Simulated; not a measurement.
## Moving the knobs of a GW run on TeWS (2H monolayer (Janus))

Aim: change settings of a G0W0 run on TeWS (2H monolayer (Janus)) and see what moves.

Program: an electronic-structure code. Level of theory: G0W0 on PBEsol, plane waves, PAW; PAW set soft_1. Results are calculated unless marked as measured.

## 1. The structure

The cell holds 3 atoms: 1 W, 1 S and 1 Te. Cell: a = 3.317 Å, b = 3.317 Å, c = 30.000 Å, α = 90.0°, β = 90.0°, γ = 120.0°. Vacuum lies along c.

The structure was relaxed with PBEsol. The runs that relaxed it are not among those shown. Spin-orbit coupling is left out unless a step names it. The Coulomb interaction is cut off across the vacuum.

## 2. The base run: 6×6×1 mesh, 257 empty bands, screening to 54 eV, PAW set soft_1 files

G0W0 replaces the xc potential by the self-energy, built once from these orbitals. Only a window of levels is corrected, while the sums run over the empty bands that the input names. This step takes PAW set soft_1 files.

The input, input.yaml:

```yaml
crystal:
  lattice:
    - [3.3167093228, 0.0, 0.0]
    - [-1.6583546614, 2.8723545305, 0.0]
    - [0.0, 0.0, 30.0]
  atoms:
    - { symbol: W, position: [0.3333333333, 0.6666666667, 0.5071411286] }
    - { symbol: S, position: [0.6666666667, 0.3333333333, 0.5563709437] }
    - { symbol: Te, position: [0.6666666667, 0.3333333333, 0.4436290563] }
  periodic: [true, true, false]
kpoints:
  mp_grid: { grid: [6, 6, 1] }
hamiltonian:
  xc: pbesol
  pseudopotentials: { kind: paw, paw: { folder: soft_1 }, xc_functional: pbe }
scf:
  occupations: { method: fixed }
gw:
  n_empty_bands: 257
  ecut_chi: 54.0
  qp_bands: [v2, c2]
  qp_kpoints: band_edges
  screening: { model: contour_deformation }
```

The run is started by

```bash
dft run input.yaml --threads 4 --pin off --max-ram 17510MiB --backend cpu --events-out ev --progress --plain --runs-dir out
```

Numbers of over 12 decimals in the logs are rounded to 6 here.

The program printed:

```text
Engine: dft, aarch64-unknown-linux-gnu
Pseudopotentials: kind: paw
Pseudopotential: W, paw, valence charge 14, recommended cutoff 420 eV (normal), soft_1/W.paw
Pseudopotential: S, paw, valence charge 6, recommended cutoff 420 eV (normal), soft_1/S.paw
Pseudopotential: Te, paw, valence charge 16, recommended cutoff 420 eV (normal), soft_1/Te.paw
Functional definition: PBEsol
  exchange = pbesol_x
  correlation = pbesol_c
Crystal: 3 atoms, lattice volume = 285.803 Å³
Basis set: ecut = 420 eV, 5657 PW (Γ)
Bands: 22, of which v1, the nominal top of the filled ones, is band 18 counted from 1 (17 counted from 0)
Symmetry: 6 space group operations
Space group: P3m1 (ITA 156), of the structure as read, at distance tolerance 6.6e-5 Å
k-points: 7 of 36 (time reversal used)
Non-local potential: W, projectors of the file, l = 0: 3, l = 1: 2, l = 2: 2, l = 3: 1
Non-local potential: S, projectors of the file, l = 0: 2, l = 1: 2, l = 2: 1
Non-local potential: Te, projectors of the file, l = 0: 2, l = 1: 2, l = 2: 2, l = 3: 1
PAW form: soft (Blöchl's): semilocal exchange-correlation on the pseudo side does not see the compensation charge
PAW frozen core: W, regenerated for the run's functional, and the local potential with it (the file was generated under x = pbe(κ = 0.804, μ = 0.219515), c = pbe(β = 0.066725))
PAW frozen core: S, regenerated for the run's functional, and the local potential with it (the file was generated under x = pbe(κ = 0.804, μ = 0.219515), c = pbe(β = 0.066725))
PAW frozen core: Te, regenerated for the run's functional, and the local potential with it (the file was generated under x = pbe(κ = 0.804, μ = 0.219515), c = pbe(β = 0.066725))
PAW one-centre angular grid: W, 590 points (default); XC on 64 Gauss nodes
PAW one-centre angular grid: S, 110 points (default); XC on 64 Gauss nodes
PAW one-centre angular grid: Te, 590 points (default); XC on 64 Gauss nodes
Initial density: superposition of atomic densities (neutral atoms: chi_scale 0, normalization atom)
Initial wavefunctions: pseudopotential atomic-orbital guess
Functional: x = pbesol(κ = 0.804, μ = 0.123457), c = pbesol(β = 0.046)
SCF iter   1: F=—  HF=-18045.848784 eV  |F-HF|=—  |Δ(HF+E_count)|=         —  Δρ=1.70e-2  dr2=3.58e0  ethr=3.10e-3  ⟨swp⟩=7.3  Hψ=932  notcnv=0  defer=13
preconditioner: auto → Resta (q_TF=auto, 1.932 Å⁻¹)  ε∞=2.3  [insulator: Δε(μ)=1.354 eV  Ē_g=8.219 eV  n_scr=18 (ndim 8)  ℏωp=9.3 eV  f_vac=0.748  ε∞_Penn≈2.3  vacuum switching on, ρ_ref=4.9e-3 e/Å³]
SCF iter   2: F=—  HF=-18046.028285 eV  |F-HF|=—  |Δ(HF+E_count)|=   1.80e-1  Δρ=1.60e-2  dr2=8.49e0  ethr=3.10e-3  ⟨swp⟩=7.0  Hψ=532  notcnv=0  defer=11  recentre
[...]
SCF 1 converged in 11 iterations: F = -18045.302888 eV  dr2 = 2.73e-8
[...]
NSCF: frozen V_eff on 7 k-points
G₀W₀ screening: q 1/7
[... further progress lines ...]
SCF converged after 11 iterations
Free energy (F): -18045.302888 eV
Harris-Foulkes:  -18045.302888 eV  (|F-HF|=2.52e-8)
Internal energy: -18045.302888 eV  (E = F + TS)
E sigma→0 (E₀):  -18045.302888 eV
Fermi energy:    -5.085993 eV
--- Per-component energies (eV) ---
  E_band       = -1020.292682
  E_kinetic    = 702.417178
  E_local      = -75206.994446  (includes V_loc(G=0)·N_el)
  E_nonlocal   = 81.377729
  E_hartree    = 37195.632278
  E_xc         = -476.040647
  E_vxc        = -416.459152  (∫ρ·V_xc dr)
  E_paw        = -13638.078081  (= ΣΔE_a)
  E_vpaw       = -571.892514  (= ΣTr[D̂ρ^β])
  E_aug_tail   = 0.000231  (compensation charges beyond the density's cutoff)
  E_ewald      = 33295.724253
  E_core_change = 0.658618  (= ΣΔE_core)
  E_smearing   = -0.000000  (= −TS)
  E_closure    = 0.000000  (closes the sum)
  Σ components = -18045.302888   (vs F -18045.302888, Δ=0.00e0)
--- Band table (eV; the first three rows and the last of 7) ---
  k-point 0: bands = [... 14 lower, -7.8828, -5.9748, -5.9748, -5.0860, -2.2810 (-2.2810°), -2.2810 (-2.2810°), -1.3575, -1.2201]
  k-point 1: bands = [... 14 lower, -7.8289, -6.6763, -6.2382, -5.3630, -2.9864, -2.3420, -2.2919, -1.3419]
  k-point 2: bands = [... 14 lower, -8.1105, -7.2798, -6.1787, -5.9946, -3.4577, -2.8330, -1.6650, -0.8760]
  k-point 6: bands = [... 14 lower, -8.7683, -8.6075, -7.2903, -5.3802, -3.6986, -2.6184, -1.6320, -0.3554]
  ° read free of the cell's end (the report's vacuum.weakly_bound_levels)
--- G₀W₀: contour deformation, 7 samples at zero and on the imaginary axis and 2 off it, 36 q-points, 257 empty bands' worth ---
  eigenvalues of the whole cell's RPA ε∞ on this k-mesh (on a slab, of 1 + 4πα/V) = 1.1831, 4.5108, 4.5108; static W/v taken at q = 0 is 0.431894
  gw.qp_kpoints: band_edges: 7 of 7 stored k-points solved, in 1 pass; an edge of the gap read off the rows below is read off those points alone
    ik  band        ε_KS         Σx   Σc(E_QP)       V_xc       Z   E_QP_lin       E_QP  E_QP is
     0    17     -5.9748   -19.7649     1.1454   -18.7653  0.7286    -5.8296    -5.8291  root
     0    18     -5.0860   -17.6605     0.9439   -16.7118  0.7280    -5.0909    -5.0909  root
     0    19     -2.2810   -13.7313    -3.7368   -18.2395  0.7205    -1.4858    -1.5095  root
     0    20     -2.2810   -13.7313    -3.7368   -18.2395  0.7205    -1.4858    -1.5095  root
     1    17     -6.2382   -19.3603     1.2749   -18.1933  0.7259    -6.1307    -6.1304  root
     1    18     -5.3630   -18.3306     1.2011   -17.1480  0.7242    -5.3445    -5.3445  root
     1    19     -2.9864   -12.5077    -3.4131   -16.6222  0.7403    -2.2665    -2.2850  root
     1    20     -2.3420   -13.2235    -3.8786   -17.8573  0.7284    -1.5648    -1.5869  root
[...]
6    17     -7.2903   -18.8660     2.4027   -16.3259  0.7110    -7.4276    -7.4277  root
     6    18     -5.3802   -17.8173     0.5667   -17.3424  0.7312    -5.2886    -5.2883  root
     6    19     -3.6986   -15.2264    -3.4983   -19.5152  0.7261    -2.8877    -2.9081  root
     6    20     -2.6184   -13.0126    -3.7301   -17.4595  0.7310    -1.8811    -1.9015  root
```

Run time: 70 s. Hardware: 4 threads of Arm Neoverse V2, shared host; peak memory 2.1 GiB.

This step gave:

| Quantity | Value |
| --- | --- |
| bands summed | 275 |
| plane waves in the screening matrix | 209 |
| q-points in the mesh | 36 |
| G0W0 gap on the mesh | 2.069 eV |
| k of the valence top | 0, 0, 0 |
| k of the conduction bottom | 0.1667, 0.1667, 0 |
| starting gap on the mesh | 1.368 eV |
| Z at the valence top | 0.7280 |
| Z at the conduction bottom | 0.7404 |
| least direct G0W0 gap on the computed points | 2.380 eV |

The gap on the mesh goes from 1.37 eV to 2.07 eV, a correction of +0.70 eV. Between the two edge states, bare exchange in place of the xc potential would open the gap by 4.87 eV, and correlation takes back 4.16 eV.

## 3. Variant: frequency model

Changes to input.yaml since step 2:

```diff
@@ -22,2 +22,2 @@
   qp_kpoints: band_edges
-  screening: { model: contour_deformation }
+  screening: { model: godby_needs }
```

The program printed:

```text
[...]
Crystal: 3 atoms, lattice volume = 285.803 Å³
Basis set: ecut = 420 eV, 5657 PW (Γ)
Bands: 22, of which v1, the nominal top of the filled ones, is band 18 counted from 1 (17 counted from 0)
[... 1 set-up line as in the run before ...]
[...]
k-points: 7 of 36 (time reversal used)
[...]
SCF iter   1: F=—  HF=-18045.848784 eV  |F-HF|=—  |Δ(HF+E_count)|=         —  Δρ=1.70e-2  dr2=3.58e0  ethr=3.10e-3  ⟨swp⟩=7.3  Hψ=932  notcnv=0  defer=13
[...]
SCF iter  11: F=-18045.302888 eV  HF=-18045.302888 eV  |F-HF|=2.52e-8  |Δ(HF+E_count)|=   1.03e-8  Δρ=1.21e-6  dr2=2.73e-8  ethr=2.78e-10  ⟨swp⟩=2.7  Hψ=319  notcnv=0
SCF 1 converged in 11 iterations: F = -18045.302888 eV  dr2 = 2.73e-8
[...]
NSCF: frozen V_eff on 7 k-points
G₀W₀ screening: q 1/7
[... further progress lines ...]
SCF converged after 11 iterations
Free energy (F): -18045.302888 eV
[...]
Internal energy: -18045.302888 eV  (E = F + TS)
E sigma→0 (E₀):  -18045.302888 eV
Fermi energy:    -5.085993 eV
[...]
--- Band table (eV; the first three rows and the last of 7) ---
  k-point 0: bands = [... 14 lower, -7.8828, -5.9748, -5.9748, -5.0860, -2.2810 (-2.2810°), -2.2810 (-2.2810°), -1.3575, -1.2201]
  k-point 1: bands = [... 14 lower, -7.8289, -6.6763, -6.2382, -5.3630, -2.9864, -2.3420, -2.2919, -1.3419]
  k-point 2: bands = [... 14 lower, -8.1105, -7.2798, -6.1787, -5.9946, -3.4577, -2.8330, -1.6650, -0.8760]
  k-point 6: bands = [... 14 lower, -8.7683, -8.6075, -7.2903, -5.3802, -3.6986, -2.6184, -1.6320, -0.3554]
  ° read free of the cell's end (the report's vacuum.weakly_bound_levels)
--- G₀W₀: ω_p = 33.0061 eV, 36 q-points, 257 empty bands' worth ---
[...]
GN-PPA: 1212028/2383675 pairs with Re ω̃² < 0 across q-mesh
[...]
0    17     -5.9748   -19.7649     1.1035   -18.7653  0.7861    -5.8711    -5.8710  root
     0    18     -5.0860   -17.6605     0.8936   -16.7118  0.7860    -5.1411    -5.1411  root
     0    19     -2.2810   -13.7313    -3.6587   -18.2395  0.7826    -1.4260    -1.4313  root
     0    20     -2.2810   -13.7313    -3.6587   -18.2395  0.7826    -1.4260    -1.4313  root
     1    17     -6.2382   -19.3603     1.2183   -18.1933  0.7869    -6.1869    -6.1869  root
     1    18     -5.3630   -18.3306     1.1527   -17.1480  0.7824    -5.3929    -5.3929  root
     1    19     -2.9864   -12.5077    -3.3553   -16.6222  0.7971    -2.2232    -2.2273  root
     1    20     -2.3420   -13.2235    -3.8150   -17.8573  0.7909    -1.5182    -1.5232  root
[...]
6    17     -7.2903   -18.8660     2.3253   -16.3259  0.7784    -7.5054    -7.5050  root
     6    18     -5.3802   -17.8173     0.4995   -17.3424  0.7873    -5.3556    -5.3556  root
     6    19     -3.6986   -15.2264    -3.4337   -19.5152  0.7865    -2.8387    -2.8435  root
     6    20     -2.6184   -13.0126    -3.6828   -17.4595  0.7912    -1.8499    -1.8543  root
```

It took 74 s on 4 threads; peak memory 2.1 GiB; 4.7 min of CPU time.

The G0W0 gap on the mesh is 2.150 eV.

Against the base:

| setting | base | variant |
| --- | --- | --- |
| frequency model | contour deformation | plasmon pole |

```
                                    quantity  variant   base
                    starting gap on the mesh    1.368  1.368
                        G0W0 gap on the mesh    2.150  2.069
least direct G0W0 gap on the computed points    2.512  2.380
                        Z at the valence top    0.786  0.728
                  Z at the conduction bottom    0.794  0.740
```

## 4. What came out

```yaml
base: 2.07 eV, 70 s
frequency_model: 2.15 eV, 74 s
```

What this shows: Frequency model: the gap moves by +0.08 eV. All runs here use a coarse mesh and modest cutoffs; they test settings and are not final values. The mesh in the plane is coarse for a sheet; gap and any exciton binding can still move on denser ones. The many-body steps are scalar-relativistic: spin-orbit coupling is not in them.

[Paths, hosts, dates, memory and timing lines, banners, echoed tables and standing remarks are left out of the program output.]

[Logs are printed without paths, hosts, clocks, repeated set-up lines and the standing remarks that a program may print on its own settings, such as how far it seeks lower states.]

[Runs of the session that timed out or met a known fault of the program may be left out.]

[Cells called generated may have been cut or substituted from an entry of the Crystallography Open Database or the Materials Project.]

[Hosts, paths, dates, database ids (printed as entryN), source tags and the programs' standing remarks are cut or masked in the printed files.]
